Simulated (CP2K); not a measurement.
# Core excitations of methylamine

Wanted: line positions and strengths at the C K and N K edges of methylamine.

Program: CP2K 2026.2. Level of theory: linear-response TDDFT with core-valence separation, all-electron GAPW. Results are calculated unless marked as measured.

**1. Set-up**

Bond lengths: C1–N2 1.452 Å, C1–H3 1.094 Å, C1–H4 1.093 Å, C1–H5 1.094 Å, N2–H6 1.019 Å, N2–H7 1.019 Å. Angles: C1–N2–H6 109.4°, C1–N2–H7 109.4°, H6–N2–H7 106.1°, N2–C1–H3 110.2°, N2–C1–H4 110.2°, N2–C1–H5 110.6°, H3–C1–H4 108.4°, H3–C1–H5 108.7°, H4–C1–H5 108.7°.

**2. Geometry**

The start structure is a rough guess, built from the bonding pattern.

File run.inp:

```
&GLOBAL
  PROJECT mol
  RUN_TYPE GEO_OPT
  PRINT_LEVEL LOW
  PREFERRED_DIAG_LIBRARY SCALAPACK
&END GLOBAL
&MOTION
  &GEO_OPT
    OPTIMIZER BFGS
    MAX_ITER 60
    MAX_FORCE 6.0E-4
    MAX_DR 6.0E-3
    RMS_DR 3.0E-3
  &END GEO_OPT
&END MOTION
&FORCE_EVAL
  &DFT
    BASIS_SET_FILE_NAME BASIS_MOLOPT_UZH
    POTENTIAL_FILE_NAME POTENTIAL_UZH
    CHARGE 0
    &MGRID
      CUTOFF 320
      REL_CUTOFF 40
    &END MGRID
    &SCF
      EPS_SCF 1.0E-6
      MAX_SCF 60
    &END SCF
    &XC
      &XC_FUNCTIONAL PBE
      &END XC_FUNCTIONAL
    &END XC
  &END DFT
  &SUBSYS
    &CELL
      ABC 10 10 10
      PERIODIC XYZ
    &END CELL
    &TOPOLOGY
      &CENTER_COORDINATES
      &END CENTER_COORDINATES
    &END TOPOLOGY
    &COORD
      C    -0.564500    0.099900   -0.038600
      N     0.850300   -0.090800   -0.303400
      H    -1.156400   -0.618000   -0.613200
      H    -0.870400    1.108800   -0.328700
      H    -0.779300   -0.039800    1.024700
      H     1.128800   -1.023400   -0.001000
      H     1.391600    0.563300    0.260400
    &END COORD
    &KIND C
      BASIS_SET TZV2P-MOLOPT-PBE-GTH-q4
      POTENTIAL GTH-PBE-q4
    &END KIND
    &KIND N
      BASIS_SET TZV2P-MOLOPT-PBE-GTH-q5
      POTENTIAL GTH-PBE-q5
    &END KIND
    &KIND H
      BASIS_SET TZV2P-MOLOPT-PBE-GTH-q1
      POTENTIAL GTH-PBE-q1
    &END KIND
  &END SUBSYS
&END FORCE_EVAL
```

Command:

```console
> OMP_NUM_THREADS=2 cp2k.psmp -i run.inp -o run.out
```

Numbers of over 12 decimals in the logs are rounded to 6 here.

The log of the run:

```text
 [... set-up and first SCF ...]
    12 DIIS/Diag.  0.11E-05    0.3     0.00000046       -18.6045101838 -3.74E-11
  *** SCF run converged in    12 steps ***
  Electronic density on regular grids:        -14.0000000002       -0.0000000002
  Core density on regular grids:               13.9999999991       -0.0000000009
  Total charge density on r-space grids:       -0.0000000011
  Total charge density g-space grids:          -0.0000000011
  Overlap energy of the core charge distribution:               1.03551e-06
[...]
Total charge density on r-space grids:       -0.0000000007
  Total charge density g-space grids:          -0.0000000007
  Overlap energy of the core charge distribution:               8.71376e-07
  Self energy of the core charge distribution:                -45.210744
  Core Hamiltonian energy:                                     14.042168
  Hartree energy:                                              18.647358
  Exchange-correlation energy:                                 -6.084777
  Total energy:                                               -18.605993
 ENERGY| Total FORCE_EVAL ( QS ) energy [hartree]            -18.605993
```

Elapsed: 46 s, on 2 threads of Arm Neoverse V2, shared host; peak memory 0.58 GiB; 85 s of CPU time.

The optimisation converged. Bond lengths (Å): C1–N2 1.471, C–H 1.098 to 1.106, N–H 1.021.

**3. C K edge, PBEh(45%), aug-cc-pVTZ**

One atom of each bonding pattern is excited: C1 (bonded to N and 3 H).

File run.inp:

```
&GLOBAL
  PROJECT mol
  RUN_TYPE ENERGY
  PRINT_LEVEL LOW
  PREFERRED_DIAG_LIBRARY SCALAPACK
&END GLOBAL
&FORCE_EVAL
  &DFT
    BASIS_SET_FILE_NAME EMSL_BASIS_SETS
    POTENTIAL_FILE_NAME POTENTIAL
    AUTO_BASIS RI_XAS MEDIUM
    CHARGE 0
    &MGRID
      CUTOFF 300
      REL_CUTOFF 50
      NGRIDS 5
    &END MGRID
    &QS
      METHOD GAPW
    &END QS
    &POISSON
      PERIODIC NONE
      PSOLVER WAVELET
    &END POISSON
    &SCF
      SCF_GUESS ATOMIC
      EPS_SCF 1.0E-07
      MAX_SCF 60
    &END SCF
    &XC
      &XC_FUNCTIONAL
        &HYB_GGA_XC_PBEH
          _BETA 0.45
        &END HYB_GGA_XC_PBEH
      &END XC_FUNCTIONAL
      &HF
        FRACTION 0.45
        &MEMORY
          MAX_MEMORY 3000
        &END MEMORY
      &END HF
    &END XC
    &XAS_TDP
      &DONOR_STATES
        DEFINE_EXCITED BY_INDEX
        ATOM_LIST 1
        STATE_TYPES 1s
        N_SEARCH 2
        LOCALIZE
      &END DONOR_STATES
      TAMM_DANCOFF T
      N_EXCITED 30
      GRID C 150 200
      &KERNEL
        RI_REGION 3
        &XC_FUNCTIONAL
          &HYB_GGA_XC_PBEH
            _BETA 0.45
          &END HYB_GGA_XC_PBEH
        &END XC_FUNCTIONAL
        &EXACT_EXCHANGE
          FRACTION 0.45
        &END EXACT_EXCHANGE
      &END KERNEL
    &END XAS_TDP
    &LOCALIZE
    &END LOCALIZE
  &END DFT
  &SUBSYS
    &CELL
      ABC 11 11 11
      PERIODIC NONE
    &END CELL
    &TOPOLOGY
      &CENTER_COORDINATES
      &END CENTER_COORDINATES
    &END TOPOLOGY
    &COORD
      C    -0.568145    0.092874   -0.004130
      N     0.858226   -0.077763   -0.322048
      H    -1.155618   -0.623035   -0.594607
      H    -0.888325    1.099102   -0.306204
      H    -0.837436   -0.044261    1.059647
      H     1.168245   -1.015741   -0.063639
      H     1.423053    0.568825    0.230981
    &END COORD
    &KIND C
      BASIS_SET aug-cc-pVTZ
      POTENTIAL ALL
    &END KIND
    &KIND N
      BASIS_SET aug-cc-pVTZ
      POTENTIAL ALL
    &END KIND
    &KIND H
      BASIS_SET aug-cc-pVTZ
      POTENTIAL ALL
    &END KIND
  &END SUBSYS
&END FORCE_EVAL
```

The log of the run:

```text
[banner, memory and clock lines left out]
 [... set-up lines ...]
 [... banner ...]
 TOTAL NUMBERS AND MAXIMUM NUMBERS
  Total number of            - Atomic kinds:                                   3
                             - Atoms:                                          7
                             - Shell sets:                                    71
                             - Shells:                                        73
                             - Primitive Cartesian functions:                 99
                             - Cartesian basis functions:                    235
                             - Spherical basis functions:                    207
  Maximum angular momentum of the orbital basis functions:                     3
 SCF PARAMETERS         Density guess:                                    ATOMIC
                        max_scf:                                              60
                        max_scf_history:                                       0
                        max_diis:                                              4
                        eps_scf:                                        1.00E-07
                        eps_scf_history:                                0.00E+00
                        eps_diis:                                       1.00E-01
                        eps_eigval:                                     1.00E-05
                        level_shift [a.u.]:                             0.000000
                        Mixing method:                           DIRECT_P_MIXING
                        No outer SCF
 Extrapolation method: initial_guess
 Number of electrons:                                                         18
 Number of occupied orbitals:                                                  9
 Number of molecular orbitals:                                                 9
 Number of orbital functions:                                                207
 Number of independent orbital functions:                                    207
 SCF WAVEFUNCTION OPTIMIZATION
  Step     Update method      Time    Convergence         Total energy    Change
     1 P_Mix/Diag. 0.40E+00   11.6     0.22008947       -96.0634490333 -9.61E+01
     2 P_Mix/Diag. 0.40E+00    2.0     0.15210006       -95.8723079796  1.91E-01
     3 P_Mix/Diag. 0.40E+00    2.0     0.10433521       -95.8077447992  6.46E-02
     4 P_Mix/Diag. 0.40E+00    2.0     0.06807815       -95.7888985310  1.88E-02
     5 DIIS/Diag.  0.66E-02    2.0     0.04758184       -95.7849798008  3.92E-03
     6 DIIS/Diag.  0.25E-02    2.0     0.00149660       -95.7899670647 -4.99E-03
     7 DIIS/Diag.  0.58E-02    2.0     0.00254551       -95.7899272317  3.98E-05
     8 DIIS/Diag.  0.86E-03    2.0     0.00040154       -95.7899772883 -5.01E-05
     9 DIIS/Diag.  0.12E-03    2.0     0.00011098       -95.7899780678 -7.80E-07
    10 DIIS/Diag.  0.53E-04    2.0     0.00001675       -95.7899780802 -1.23E-08
    11 DIIS/Diag.  0.22E-04    2.0     0.00000838       -95.7899780811 -9.85E-10
    12 DIIS/Diag.  0.47E-05    2.0     0.00000231       -95.7899780814 -2.35E-10
    13 DIIS/Diag.  0.20E-05    2.0     0.00000145       -95.7899780814 -1.17E-11
    14 DIIS/Diag.  0.13E-06    2.0     0.00000007       -95.7899780814 -3.99E-12
  *** SCF run converged in    14 steps ***
  Electronic density on regular grids:        -14.2085528611        3.7914471389
  Core density on regular grids:               18.0000000000       -0.0000000000
  Hard and soft densities (Lebedev):         -113.8871892048     -110.0957430323
  Total Rho_soft + Rho1_hard - Rho1_soft      -17.9999990335
  Total charge density (r-space):               0.0000009665
  Total Rho_soft + Rho0_soft (g-space):         0.0000009282
  Overlap energy of the core charge distribution:               2.30266e-06
  Self energy of the core charge distribution:                -83.964693
  Core Hamiltonian energy:                                    -12.140626
  Hartree energy:                                              30.709916
  Exchange-correlation energy:                                 -3.655296
  Hartree-Fock Exchange energy:                                -6.096244
  GAPW| Exc from hard and soft atomic rho1:                    -4.336370
  GAPW| local Eh = 1 center integrals:                        -16.306668
  Total energy:                                               -95.789978
  !===========================================================================!
  !                              XAS TDP                                      !
  !    Starting TDDFPT driven X-rays absorption spectroscopy calculations     !
  !===========================================================================!
  # Create and initialize the XAS_TDP environment
 LOCALIZE| The spread relative to a set of orbitals is computed
 LOCALIZE| Orbitals to be localized: Those with index between          1 and        2
 LOCALIZE| Spread defined by the Berry phase operator
 LOCALIZE| Optimal unitary transformation generated by Jacobi algorithm
  XAS_TDP| Reference calculation: Restricted Closed-Shell Kohn-Sham
  XAS_TDP| Tamm-Dancoff Approximation (TDA): On
  XAS_TDP| Transition Dipole Representation: VELOCITY
  XAS_TDP| EPS_PGF_XAS: 1.0E-05 (= EPS_PGF_ORB)
  XAS_TDP| EPS_FILTER: 1.0E-10
  XAS_TDP| Radial Grid(s) Info: Kind,  na,  nr
                                   C, 150, 200
  XAS_TDP| RI Region's Radius:  3.00 Ang
  XAS_TDP| XC Kernel Functional(s) used for the kernel:
 [... set-up lines ...]
  XAS_TDP| Exact Exchange Kernel: Yes
  EXACT_EXCHANGE| Scale: 0.450
  EXACT_EXCHANGE| Potential : Coulomb
  EXACT_EXCHANGE| EPS_SCREENING: 1.0E-08
  XAS_TDP| Overlap matrix occupation:  1.00
  # Localizing core orbitals for better identification
    Spread Functional     sum_in -w_i ln(|z_in|^2)    sum_in w_i(1-|z_in|^2)
                          sum_in w_i(1-|z_in|^2)/n
    Initial Spread (Berry) :                 0.1695172005        0.1692928173
                                             0.0846464086
    Localization by iterative Jacobi rotation
    Localization  for spin   1 converged in      1 iterations
    Spread Functional     sum_in -w_i ln(|z_in|^2)    sum_in w_i(1-|z_in|^2)
                          sum_in w_i(1-|z_in|^2)/n
    Total Spread (Berry) :                   0.1695171744        0.1692927912
                                             0.0846463956
  # Diagonalize localized MOs wrt the KS matrix in the subspace of each excited
    atom for better donor state identification.
  # Assign the relevant subset of the    2  lowest energy MOs to excited atoms
                    Associated    Associated        Distance to   MO spread (Ang^2)
  Spin  MO index    atom index     atom kind    MO center (Ang)   -w_i ln(|z_ij|^2)
     1         2             1             C          5.705E-05           2.760E-02
  # Integrating the xc kernel on the atomic grids ...
      Excited atom, natoms in RI_REGION:
                 1                    7
  # Computing the RI 3-center Coulomb integrals ...
  # Computing the RI 3-center Exchange integrals for batch    1(/   1) of 1 atoms of kind: C
  # Start of calculations for donor state of type 1s for atom   1 of kind C
    The following localized MO(s) have been associated with the donor state(s)
    based on the overlap with the components of a minimal STO basis:
                                             Spin   MO index     overlap(sum)
                                                1          2          0.99843
    The next best overlap for spin 1 is 0.00000 for MO with index    1
    Mulliken population analysis retricted to the associated MO(s) yields:
                                                  Spin  MO index     charge
                                                     1         2      0.999
    Calculations done:
    First singlet XAS excitation energy (eV):                283.772953
  !===========================================================================!
  !     End of TDDFPT driven X-rays absorption spectroscopy calculations      !
  !===========================================================================!
 ENERGY| Total FORCE_EVAL ( QS ) energy [hartree]            -95.789978
```

The job ended after 44 s (2 threads; peak memory 2.2 GiB).

207 basis functions. The leading line of an atom is its first one with 35 % of the strongest within 2.5 eV of its lowest line over the strength cut. The first lines with a strength over 0.0015, states within 0.01 eV together:

```csv
atom,energy (eV),states,"strength, one atom"
C1 (bonded to N and 3 H),283.77,1,0.0090
,284.73,1,0.0189
,284.76,1,0.0219
,285.76,1,0.0066
,285.99,1,0.0034
,286.57,1,0.0088
,286.75,1,0.0039
```

On this uncorrected scale the thresholds (GW2X ionisation energy less its shift, from the run below) lie at C1 286.0 eV; lines above them are discretised continuum.

Broadened with Gaussians of full width 0.5 eV, alike atoms added (oscillator strength per eV; rows of zeros left out):

```csv
E (eV),sum
283.25,0.001
283.50,0.007
283.75,0.017
284.00,0.010
284.25,0.007
284.50,0.041
284.75,0.078
285.00,0.039
285.25,0.006
285.50,0.007
285.75,0.016
286.00,0.013
286.25,0.011
286.50,0.038
286.75,0.083
287.00,0.074
287.25,0.026
287.50,0.005
287.75,0.010
288.00,0.027
288.25,0.021
288.50,0.005
288.75,0.002
289.00,0.003
289.25,0.002
289.50,0.005
289.75,0.006
290.00,0.002
290.25,0.006
290.50,0.021
290.75,0.029
291.00,0.029
291.25,0.029
291.50,0.031
291.75,0.021
292.00,0.022
292.25,0.047
292.50,0.031
292.75,0.007
293.00,0.003
293.25,0.002
```

**4. GW2X correction, C K edge**

Changed: GW2X switched on. The orbitals of the earlier run with this functional and basis are copied in, so most of the SCF is skipped.

Changes to run.inp since step 3:

```diff
@@ -25,3 +25,3 @@
     &SCF
-      SCF_GUESS ATOMIC
+      SCF_GUESS RESTART
       EPS_SCF 1.0E-07
@@ -64,2 +64,4 @@
       &END KERNEL
+      &GW2X
+      &END GW2X
     &END XAS_TDP
```

The log of the run:

```text
 [... SCF ...]
 Total energy:                                               -95.789978
 [...]
  # Start of calculations for donor state of type 1s for atom   1 of kind C
    The following localized MO(s) have been associated with the donor state(s)
    based on the overlap with the components of a minimal STO basis:
                                             Spin   MO index     overlap(sum)
                                                1          2          0.99843
    The next best overlap for spin 1 is 0.00000 for MO with index    1
    Mulliken population analysis retricted to the associated MO(s) yields:
                                                  Spin  MO index     charge
                                                     1         2      0.999
    - GW2X correction for donor MO with spin  1 and MO index    2:
                             iteration                convergence (eV)
                                     1                       12.181533
                                     2                        1.475837
                                     3                        0.010142
                                     4                        0.000000
      Final GW2X shift for this donor MO (eV):   5.399773
    Calculations done:
    First singlet XAS excitation energy (eV):                289.172723
    Ionization potentials for XPS (GW2X):                    291.432050
  !===========================================================================!
  !     End of TDDFPT driven X-rays absorption spectroscopy calculations      !
  !===========================================================================!
 ENERGY| Total FORCE_EVAL ( QS ) energy [hartree]            -95.249277
```

Run time: 20 s. Hardware: 2 threads; peak memory 2.5 GiB.

The closing ENERGY line (-95.249 Ha) differs from the SCF total energy (-95.790 Ha); it is printed after the GW2X step and isn't used here.

Against PBEh(45%) in aug-cc-pVTZ, the leading line moves by +5.40 eV, to 289.17 eV.

| atom | GW2X shift (eV) | core ionisation energy (eV) | leading line (eV) | term value (eV) |
| --- | --- | --- | --- | --- |
| C1 | 5.40 | 291.43 | 289.17 | 2.26 |

**5. N K edge, PBEh(45%), aug-cc-pVTZ**

One atom of each bonding pattern is excited: N2 (bonded to C and 2 H).

Changes to run.inp since step 4:

```diff
@@ -45,3 +45,3 @@
         DEFINE_EXCITED BY_INDEX
-        ATOM_LIST 1
+        ATOM_LIST 2
         STATE_TYPES 1s
@@ -52,3 +52,3 @@
       N_EXCITED 30
-      GRID C 150 200
+      GRID N 150 200
       &KERNEL
@@ -64,4 +64,2 @@
       &END KERNEL
-      &GW2X
-      &END GW2X
     &END XAS_TDP
```

The log of the run:

```text
 [... SCF ...]
 Total energy:                                               -95.789978
 [...]
  # Start of calculations for donor state of type 1s for atom   2 of kind N
    The following localized MO(s) have been associated with the donor state(s)
    based on the overlap with the components of a minimal STO basis:
                                             Spin   MO index     overlap(sum)
                                                1          1          1.00131
    The next best overlap for spin 1 is 0.00000 for MO with index    1
    Mulliken population analysis retricted to the associated MO(s) yields:
                                                  Spin  MO index     charge
                                                     1         1      1.002
    Calculations done:
    First singlet XAS excitation energy (eV):                397.016251
  !===========================================================================!
  !     End of TDDFPT driven X-rays absorption spectroscopy calculations      !
  !===========================================================================!
 ENERGY| Total FORCE_EVAL ( QS ) energy [hartree]            -95.789978
```

The job ended after 18 s (2 threads; peak memory 2.2 GiB).

207 basis functions. The leading line of an atom is its first one with 35 % of the strongest within 2.5 eV of its lowest line over the strength cut. The first lines with a strength over 0.0015, states within 0.01 eV together:

| atom | energy (eV) | states | strength, one atom |
| --- | --- | --- | --- |
| N2 (bonded to C and 2 H) | 397.02 | 1 | 0.0086 |
|  | 397.99 | 1 | 0.0233 |
|  | 398.42 | 1 | 0.0032 |
|  | 398.87 | 1 | 0.0024 |
|  | 399.43 | 1 | 0.0048 |
|  | 399.51 | 1 | 0.0070 |
|  | 399.92 | 1 | 0.0163 |

On this uncorrected scale the thresholds (GW2X ionisation energy less its shift, from the run below) lie at N2 399.6 eV; lines above them are discretised continuum.

Broadened with Gaussians of full width 0.5 eV, alike atoms added (oscillator strength per eV; rows of zeros left out):

| E (eV) | sum |
| --- | --- |
| 396.50 | 0.001 |
| 396.75 | 0.007 |
| 397.00 | 0.016 |
| 397.25 | 0.009 |
| 397.50 | 0.004 |
| 397.75 | 0.023 |
| 398.00 | 0.044 |
| 398.25 | 0.026 |
| 398.50 | 0.009 |
| 398.75 | 0.006 |
| 399.00 | 0.006 |
| 399.25 | 0.014 |
| 399.50 | 0.026 |
| 399.75 | 0.032 |
| 400.00 | 0.040 |
| 400.25 | 0.046 |
| 400.50 | 0.045 |
| 400.75 | 0.021 |
| 401.00 | 0.010 |
| 401.25 | 0.025 |
| 401.50 | 0.030 |
| 401.75 | 0.011 |
| 402.00 | 0.002 |
| 402.25 | 0.003 |
| 402.50 | 0.004 |
| 402.75 | 0.002 |
| 403.00 | 0.002 |
| 403.25 | 0.002 |
| 403.50 | 0.001 |
| 403.75 | 0.002 |
| 404.00 | 0.004 |
| 404.25 | 0.018 |
| 404.50 | 0.034 |
| 404.75 | 0.019 |
| 405.00 | 0.009 |
| 405.25 | 0.018 |
| 405.50 | 0.024 |
| 405.75 | 0.024 |
| 406.00 | 0.015 |
| 406.25 | 0.004 |
| 406.50 | 0.010 |
| 406.75 | 0.019 |

(Part 1 of 3 ends here.)

[Banner, clock and machine lines of the logs are left out without a mark of their own.]

[Logs are printed without paths, hosts, clocks, repeated set-up lines and the standing remarks that a program may print on its own settings, such as how far it seeks lower states.]

[Hosts, paths, dates, database ids (printed as entryN), source tags and the programs' standing remarks are cut or masked in the printed files.]
